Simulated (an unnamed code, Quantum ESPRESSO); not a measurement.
# Ni(111), 5 layers against a metal electrode, part 4 of 7

Aim: potential against charge for Ni(111), 5 layers facing a metal electrode, and the capacitance that follows.

Quantum ESPRESSO 7.5; plane-wave DFT, PBEsol, GBRV ultrasoft pseudopotentials; geometry by the unnamed code with PAW datasets.

So far. Step 5 (Ground state: charge -0.0161 e): Gauss's law asks for a slope of 180.95 q/A = -0.543 eV/Å in the gap; the run gives -0.543. Step 6 (Self-consistent run: charge -0.008 e): The electrode's potential over the Fermi level goes from 2.801 to 3.984 eV, the far face's from 5.176 to 5.170 eV.

**7. Self-consistent run**

q2.in reads:

```
&control
  prefix = 'q2'
  outdir = './out'
  pseudo_dir = './pseudo'
  calculation = 'scf'
  tprnfor = .true.
/
&system
  ibrav = 0
  nat = 5
  ntyp = 1
  ecutwfc = 40
  ecutrho = 200
  occupations = 'smearing'
  smearing = 'mv'
  degauss = 0.02
  assume_isolated = 'esm'
  esm_bc = 'bc3'
  tot_charge = 0.0
  nspin = 2
  starting_magnetization(1) = 0.12
/
&electrons
  conv_thr = 1e-08
  mixing_beta = 0.4
  electron_maxstep = 120
  mixing_mode = 'local-TF'
  startingpot = 'file'
/
ATOMIC_SPECIES
  Ni  58.6934  ni_pbesol_v1.4.uspp.F.UPF
CELL_PARAMETERS angstrom
  2.48901586975992 0.00000000000000 0.00000000000000
  1.24450793487996 2.15555097363471 0.00000000000000
  0.00000000000000 0.00000000000000 23.12909179020000
ATOMIC_POSITIONS crystal
  Ni  0.666666666667 0.666666666667 -0.110250614693
  Ni  0.000000000000 0.000000000000 -0.022384088593
  Ni  0.333333333333 0.333333333333 0.065482437507
  Ni  0.666666666667 0.666666666667 0.153310436411
  Ni  -0.000000000000 0.000000000000 0.239957393810
K_POINTS automatic
  12 12 1 0 0 0
```

Command:

```
$ cp -r out/q1.save out/q2.save
$ OMP_NUM_THREADS=1 mpirun -n 8 pw.x -nk 8 -in q2.in > q2.out
```

The log of the run:

```text
[banner, memory and clock lines left out]
Program PWSCF v.7.5 starts
[...]
Message from routine setup:
[...]
number of electrons       =        90.00
     number of Kohn-Sham states=           54
     kinetic-energy cutoff     =      40.0000  Ry
     charge density cutoff     =     200.0000  Ry
[...]
number of k points=    19  Marzari-Vanderbilt smearing, width (Ry)=  0.0200
[...]
Dense  grid:    40109 G-vectors     FFT dimensions: (  24,  24, 200)
[...]
The initial density is read from file :
[...]
negative rho (up, down):  2.103E-04 2.605E-04
     Starting wfcs are   65 randomized atomic wfcs
[...]
negative rho (up, down):  2.865E-04 2.891E-04
[...]
estimated scf accuracy    <      10.57994475 Ry
     total magnetization       =     3.51 Bohr mag/cell
     absolute magnetization    =     4.05 Bohr mag/cell
[...]
negative rho (up, down):  3.963E-04 4.303E-04
[...]
estimated scf accuracy    <      16.99906937 Ry
     total magnetization       =     2.82 Bohr mag/cell
     absolute magnetization    =     3.38 Bohr mag/cell
[...]
negative rho (up, down):  4.316E-04 4.321E-04
[...]
estimated scf accuracy    <       2.20173156 Ry
     total magnetization       =     3.48 Bohr mag/cell
     absolute magnetization    =     3.99 Bohr mag/cell
[...]
negative rho (up, down):  4.375E-04 4.366E-04
[...]
estimated scf accuracy    <       0.21964006 Ry
     total magnetization       =     3.54 Bohr mag/cell
     absolute magnetization    =     4.05 Bohr mag/cell
[...]
negative rho (up, down):  4.421E-04 4.406E-04
[...]
estimated scf accuracy    <       0.10010556 Ry
     total magnetization       =     3.55 Bohr mag/cell
     absolute magnetization    =     4.07 Bohr mag/cell
[...]
negative rho (up, down):  3.559E-04 3.530E-04
[...]
estimated scf accuracy    <       0.07919771 Ry
     total magnetization       =     3.57 Bohr mag/cell
     absolute magnetization    =     4.09 Bohr mag/cell
[...]
negative rho (up, down):  2.698E-04 2.753E-04
[...]
estimated scf accuracy    <       0.07758594 Ry
     total magnetization       =     3.57 Bohr mag/cell
     absolute magnetization    =     4.10 Bohr mag/cell
[...]
negative rho (up, down):  1.585E-04 1.779E-04
[...]
estimated scf accuracy    <       0.14477742 Ry
     total magnetization       =     3.58 Bohr mag/cell
     absolute magnetization    =     4.11 Bohr mag/cell
[...]
negative rho (up, down):  6.491E-05 8.872E-05
[...]
estimated scf accuracy    <       0.04488260 Ry
     total magnetization       =     3.58 Bohr mag/cell
     absolute magnetization    =     4.11 Bohr mag/cell
[...]
negative rho (up, down):  3.296E-05 5.401E-05
[...]
estimated scf accuracy    <       0.01534818 Ry
     total magnetization       =     3.59 Bohr mag/cell
     absolute magnetization    =     4.12 Bohr mag/cell
[...]
negative rho (up, down):  1.473E-05 3.003E-05
[...]
estimated scf accuracy    <       0.00328801 Ry
     total magnetization       =     3.59 Bohr mag/cell
     absolute magnetization    =     4.13 Bohr mag/cell
[...]
negative rho (up, down):  1.737E-05 3.476E-05
[...]
estimated scf accuracy    <       0.00019882 Ry
     total magnetization       =     3.59 Bohr mag/cell
     absolute magnetization    =     4.13 Bohr mag/cell
[...]
negative rho (up, down):  2.069E-05 4.107E-05
[...]
estimated scf accuracy    <       0.00130279 Ry
     total magnetization       =     3.59 Bohr mag/cell
     absolute magnetization    =     4.13 Bohr mag/cell
[...]
negative rho (up, down):  3.194E-05 5.903E-05
[...]
estimated scf accuracy    <       0.00029411 Ry
     total magnetization       =     3.59 Bohr mag/cell
     absolute magnetization    =     4.13 Bohr mag/cell
[...]
negative rho (up, down):  4.174E-05 7.311E-05
[...]
estimated scf accuracy    <       0.00008378 Ry
     total magnetization       =     3.59 Bohr mag/cell
     absolute magnetization    =     4.13 Bohr mag/cell
[...]
negative rho (up, down):  5.233E-05 8.788E-05
[...]
estimated scf accuracy    <       0.00035790 Ry
     total magnetization       =     3.59 Bohr mag/cell
     absolute magnetization    =     4.13 Bohr mag/cell
[...]
negative rho (up, down):  8.028E-05 1.245E-04
[...]
estimated scf accuracy    <       0.00037665 Ry
     total magnetization       =     3.59 Bohr mag/cell
     absolute magnetization    =     4.13 Bohr mag/cell
[...]
negative rho (up, down):  8.699E-05 1.323E-04
[...]
estimated scf accuracy    <       0.00013740 Ry
     total magnetization       =     3.59 Bohr mag/cell
     absolute magnetization    =     4.13 Bohr mag/cell
[...]
negative rho (up, down):  1.620E-04 2.136E-04
[...]
estimated scf accuracy    <       0.00024757 Ry
     total magnetization       =     3.59 Bohr mag/cell
     absolute magnetization    =     4.13 Bohr mag/cell
[...]
negative rho (up, down):  1.771E-04 2.292E-04
[...]
estimated scf accuracy    <       0.00000362 Ry
     total magnetization       =     3.59 Bohr mag/cell
     absolute magnetization    =     4.13 Bohr mag/cell
[...]
negative rho (up, down):  1.804E-04 2.325E-04
[...]
estimated scf accuracy    <       0.00000081 Ry
     total magnetization       =     3.59 Bohr mag/cell
     absolute magnetization    =     4.13 Bohr mag/cell
[...]
negative rho (up, down):  1.871E-04 2.395E-04
[...]
estimated scf accuracy    <       0.00000186 Ry
     total magnetization       =     3.59 Bohr mag/cell
     absolute magnetization    =     4.13 Bohr mag/cell
[...]
negative rho (up, down):  2.010E-04 2.534E-04
[...]
estimated scf accuracy    <       0.00000016 Ry
     total magnetization       =     3.59 Bohr mag/cell
     absolute magnetization    =     4.13 Bohr mag/cell
[...]
negative rho (up, down):  2.047E-04 2.572E-04
[...]
estimated scf accuracy    <       0.00000010 Ry
     total magnetization       =     3.59 Bohr mag/cell
     absolute magnetization    =     4.13 Bohr mag/cell
[...]
negative rho (up, down):  2.112E-04 2.636E-04
[...]
estimated scf accuracy    <       0.00000071 Ry
     total magnetization       =     3.59 Bohr mag/cell
     absolute magnetization    =     4.13 Bohr mag/cell
[...]
negative rho (up, down):  2.140E-04 2.664E-04
[...]
estimated scf accuracy    <       0.00000004 Ry
     total magnetization       =     3.59 Bohr mag/cell
     absolute magnetization    =     4.13 Bohr mag/cell
[...]
negative rho (up, down):  2.164E-04 2.689E-04
[...]
estimated scf accuracy    <       0.00000001 Ry
     total magnetization       =     3.59 Bohr mag/cell
     absolute magnetization    =     4.13 Bohr mag/cell
[...]
negative rho (up, down):  2.178E-04 2.702E-04
[...]
estimated scf accuracy    <       0.00000002 Ry
     total magnetization       =     3.59 Bohr mag/cell
     absolute magnetization    =     4.13 Bohr mag/cell
[...]
negative rho (up, down):  2.161E-04 2.687E-04
[...]
the Fermi energy is    -5.1675 ev
!    total energy              =   -1715.30781793 Ry
     estimated scf accuracy    <          3.4E-09 Ry
     smearing contrib. (-TS)   =      -0.00023964 Ry
     internal energy E=F+TS    =   -1715.30757829 Ry
[...]
one-electron contribution = -169494.68593318 Ry
     hartree contribution      =   84728.97255619 Ry
     xc contribution           =    -175.75593798 Ry
     ewald contribution        =   83226.16173667 Ry
     total magnetization       =     3.59 Bohr mag/cell
     absolute magnetization    =     4.13 Bohr mag/cell
     convergence has been achieved in  29 iterations
     negative rho (up, down):  2.161E-04 2.687E-04
[...]
Total force =     0.024283     Total SCF correction =     0.000643
[...]
```

Read from the output:

```
Fermi energy                                                   : -5.168 eV
magnetization                                                  : 3.59 μB
site moments                                                   : 0.7718, 0.7733, 0.7311, 0.7728, 0.7722 μB
vacuum line at the lower end of the cell, over the Fermi level : 5.181 eV
slope of the potential above                                   : 1.63e-4 eV/Å
vacuum line at the upper end of the cell, over the Fermi level : 5.168 eV
```

The run needed 29 iterations to bring the estimated error under 1e-08 Ry. The cell keeps a moment of 3.6 μB.

The electrode's potential over the Fermi level goes from 3.984 to 5.168 eV, the far face's from 5.170 to 5.181 eV.

**8. Ground state: charge 0.008 e**

q3.in, as its differences from the input of step 7:

```diff
@@ -1,3 +1,3 @@
 &control
-  prefix = 'q2'
+  prefix = 'q3'
   outdir = './out'
@@ -18,3 +18,3 @@
   esm_bc = 'bc3'
-  tot_charge = 0.0
+  tot_charge = 0.008
   nspin = 2
```

Command:

```
$ cp -r out/q2.save out/q3.save
$ OMP_NUM_THREADS=1 mpirun -n 8 pw.x -nk 8 -in q3.in > q3.out
```

The log of the run:

```text
[banner, memory and clock lines left out]
Program PWSCF v.7.5 starts
[...]
Message from routine setup:
[...]
number of electrons       =        89.99
     number of Kohn-Sham states=           54
     kinetic-energy cutoff     =      40.0000  Ry
     charge density cutoff     =     200.0000  Ry
[...]
number of k points=    19  Marzari-Vanderbilt smearing, width (Ry)=  0.0200
[...]
Dense  grid:    40109 G-vectors     FFT dimensions: (  24,  24, 200)
[...]
The initial density is read from file :
[...]
negative rho (up, down):  2.161E-04 2.686E-04
     Starting wfcs are   65 randomized atomic wfcs
[...]
negative rho (up, down):  3.173E-04 3.183E-04
[...]
estimated scf accuracy    <      10.41373204 Ry
     total magnetization       =     3.52 Bohr mag/cell
     absolute magnetization    =     4.07 Bohr mag/cell
[...]
negative rho (up, down):  4.184E-04 4.485E-04
[...]
estimated scf accuracy    <      16.45048423 Ry
     total magnetization       =     2.85 Bohr mag/cell
     absolute magnetization    =     3.41 Bohr mag/cell
[...]
negative rho (up, down):  4.335E-04 4.314E-04
[...]
estimated scf accuracy    <       2.11666765 Ry
     total magnetization       =     3.49 Bohr mag/cell
     absolute magnetization    =     4.00 Bohr mag/cell
[...]
negative rho (up, down):  4.575E-04 4.567E-04
[...]
estimated scf accuracy    <       0.23085411 Ry
     total magnetization       =     3.54 Bohr mag/cell
     absolute magnetization    =     4.06 Bohr mag/cell
[...]
negative rho (up, down):  4.521E-04 4.503E-04
[...]
estimated scf accuracy    <       0.15170911 Ry
     total magnetization       =     3.56 Bohr mag/cell
     absolute magnetization    =     4.08 Bohr mag/cell
[...]
negative rho (up, down):  3.694E-04 3.658E-04
[...]
estimated scf accuracy    <       0.06660264 Ry
     total magnetization       =     3.57 Bohr mag/cell
     absolute magnetization    =     4.10 Bohr mag/cell
[...]
negative rho (up, down):  2.761E-04 2.809E-04
[...]
estimated scf accuracy    <       0.05561613 Ry
     total magnetization       =     3.58 Bohr mag/cell
     absolute magnetization    =     4.11 Bohr mag/cell
[...]
negative rho (up, down):  1.375E-04 1.585E-04
[...]
estimated scf accuracy    <       0.13630309 Ry
     total magnetization       =     3.58 Bohr mag/cell
     absolute magnetization    =     4.11 Bohr mag/cell
[...]
negative rho (up, down):  6.217E-05 8.614E-05
[...]
estimated scf accuracy    <       0.02774913 Ry
     total magnetization       =     3.59 Bohr mag/cell
     absolute magnetization    =     4.12 Bohr mag/cell
[...]
negative rho (up, down):  3.054E-05 5.130E-05
[...]
estimated scf accuracy    <       0.01271470 Ry
     total magnetization       =     3.59 Bohr mag/cell
     absolute magnetization    =     4.13 Bohr mag/cell
[...]
negative rho (up, down):  1.540E-05 3.183E-05
[...]
estimated scf accuracy    <       0.00284721 Ry
     total magnetization       =     3.59 Bohr mag/cell
     absolute magnetization    =     4.13 Bohr mag/cell
[...]
negative rho (up, down):  2.106E-05 4.092E-05
[...]
estimated scf accuracy    <       0.00011954 Ry
     total magnetization       =     3.59 Bohr mag/cell
     absolute magnetization    =     4.13 Bohr mag/cell
[...]
negative rho (up, down):  2.324E-05 4.589E-05
[...]
estimated scf accuracy    <       0.00147938 Ry
     total magnetization       =     3.59 Bohr mag/cell
     absolute magnetization    =     4.14 Bohr mag/cell
[...]
negative rho (up, down):  3.452E-05 6.388E-05
[...]
estimated scf accuracy    <       0.00040481 Ry
     total magnetization       =     3.59 Bohr mag/cell
     absolute magnetization    =     4.14 Bohr mag/cell
[...]
negative rho (up, down):  4.907E-05 8.434E-05
[...]
estimated scf accuracy    <       0.00003758 Ry
     total magnetization       =     3.59 Bohr mag/cell
     absolute magnetization    =     4.14 Bohr mag/cell
[...]
negative rho (up, down):  6.179E-05 1.010E-04
[...]
estimated scf accuracy    <       0.00026735 Ry
     total magnetization       =     3.59 Bohr mag/cell
     absolute magnetization    =     4.14 Bohr mag/cell
[...]
negative rho (up, down):  4.855E-05 8.440E-05
[...]
estimated scf accuracy    <       0.00046157 Ry
     total magnetization       =     3.59 Bohr mag/cell
     absolute magnetization    =     4.14 Bohr mag/cell
[...]
negative rho (up, down):  6.114E-05 1.014E-04
[...]
estimated scf accuracy    <       0.00008191 Ry
     total magnetization       =     3.59 Bohr mag/cell
     absolute magnetization    =     4.14 Bohr mag/cell
[...]
negative rho (up, down):  6.022E-05 1.001E-04
[...]
estimated scf accuracy    <       0.00005520 Ry
     total magnetization       =     3.59 Bohr mag/cell
     absolute magnetization    =     4.14 Bohr mag/cell
[...]
negative rho (up, down):  4.620E-05 8.137E-05
[...]
estimated scf accuracy    <       0.00005634 Ry
     total magnetization       =     3.59 Bohr mag/cell
     absolute magnetization    =     4.14 Bohr mag/cell
[...]
negative rho (up, down):  7.841E-05 1.236E-04
[...]
estimated scf accuracy    <       0.00023740 Ry
     total magnetization       =     3.59 Bohr mag/cell
     absolute magnetization    =     4.14 Bohr mag/cell
[...]
negative rho (up, down):  1.272E-04 1.790E-04
[...]
estimated scf accuracy    <       0.00015911 Ry
     total magnetization       =     3.59 Bohr mag/cell
     absolute magnetization    =     4.14 Bohr mag/cell
[...]
negative rho (up, down):  1.555E-04 2.084E-04
[...]
estimated scf accuracy    <       0.00000598 Ry
     total magnetization       =     3.59 Bohr mag/cell
     absolute magnetization    =     4.14 Bohr mag/cell
[...]
negative rho (up, down):  1.771E-04 2.311E-04
[...]
estimated scf accuracy    <       0.00001159 Ry
     total magnetization       =     3.59 Bohr mag/cell
     absolute magnetization    =     4.14 Bohr mag/cell
[...]
negative rho (up, down):  1.998E-04 2.544E-04
[...]
estimated scf accuracy    <       0.00000120 Ry
     total magnetization       =     3.59 Bohr mag/cell
     absolute magnetization    =     4.14 Bohr mag/cell
[...]
negative rho (up, down):  2.007E-04 2.553E-04
[...]
estimated scf accuracy    <       0.00000078 Ry
     total magnetization       =     3.59 Bohr mag/cell
     absolute magnetization    =     4.14 Bohr mag/cell
[...]
negative rho (up, down):  2.103E-04 2.647E-04
[...]
estimated scf accuracy    <       0.00000250 Ry
     total magnetization       =     3.59 Bohr mag/cell
     absolute magnetization    =     4.14 Bohr mag/cell
[...]
negative rho (up, down):  2.094E-04 2.640E-04
[...]
estimated scf accuracy    <       0.00000013 Ry
     total magnetization       =     3.59 Bohr mag/cell
     absolute magnetization    =     4.14 Bohr mag/cell
[...]
negative rho (up, down):  2.221E-04 2.766E-04
[...]
estimated scf accuracy    <       0.00000114 Ry
     total magnetization       =     3.59 Bohr mag/cell
     absolute magnetization    =     4.14 Bohr mag/cell
[...]
negative rho (up, down):  2.195E-04 2.742E-04
[...]
estimated scf accuracy    <       0.00000058 Ry
     total magnetization       =     3.59 Bohr mag/cell
     absolute magnetization    =     4.14 Bohr mag/cell
[...]
negative rho (up, down):  2.175E-04 2.723E-04
[...]
estimated scf accuracy    <       0.00000030 Ry
     total magnetization       =     3.59 Bohr mag/cell
     absolute magnetization    =     4.14 Bohr mag/cell
[...]
negative rho (up, down):  2.181E-04 2.729E-04
[...]
estimated scf accuracy    <       0.00000008 Ry
     total magnetization       =     3.59 Bohr mag/cell
     absolute magnetization    =     4.14 Bohr mag/cell
[...]
negative rho (up, down):  2.203E-04 2.751E-04
[...]
estimated scf accuracy    <       0.00000003 Ry
     total magnetization       =     3.59 Bohr mag/cell
     absolute magnetization    =     4.14 Bohr mag/cell
[...]
negative rho (up, down):  2.209E-04 2.757E-04
[...]
the Fermi energy is    -6.3656 ev
!    total energy              =   -1715.30439526 Ry
     estimated scf accuracy    <          4.7E-09 Ry
     smearing contrib. (-TS)   =      -0.00023013 Ry
     internal energy E=F+TS    =   -1715.30416513 Ry
[...]
one-electron contribution = -169486.78133674 Ry
     hartree contribution      =   84721.06848390 Ry
     xc contribution           =    -175.75304895 Ry
     ewald contribution        =   83226.16173667 Ry
     total magnetization       =     3.59 Bohr mag/cell
     absolute magnetization    =     4.14 Bohr mag/cell
     convergence has been achieved in  34 iterations
     negative rho (up, down):  2.209E-04 2.757E-04
[...]
Total force =     0.024239     Total SCF correction =     0.001063
[...]
```

Read from the output:

```
Fermi energy                                                   : -6.366 eV
absolute magnetization                                         : 4.14 μB
site moments                                                   : 0.7722, 0.7734, 0.7312, 0.7739, 0.7749 μB
vacuum line at the lower end of the cell, over the Fermi level : 5.187 eV
slope of the potential above                                   : 0.2701 eV/Å
vacuum line at the upper end of the cell, over the Fermi level : 6.366 eV
```

The electrode's potential over the Fermi level goes from 5.168 to 6.366 eV, the far face's from 5.181 to 5.187 eV.

(Continued in part 5 of 7.)

[Logs are printed without paths, hosts, clocks, repeated set-up lines and the standing remarks that a program may print on its own settings, such as how far it seeks lower states.]

[Hosts, paths, dates, database ids (printed as entryN), source tags and the programs' standing remarks are cut or masked in the printed files.]

[Maps of the electrostatic potential energy from the unnamed code leave out the sawtooth potential of an applied field or a dipole correction, so their vacuum need not be flat; planar profiles and work functions include it.]
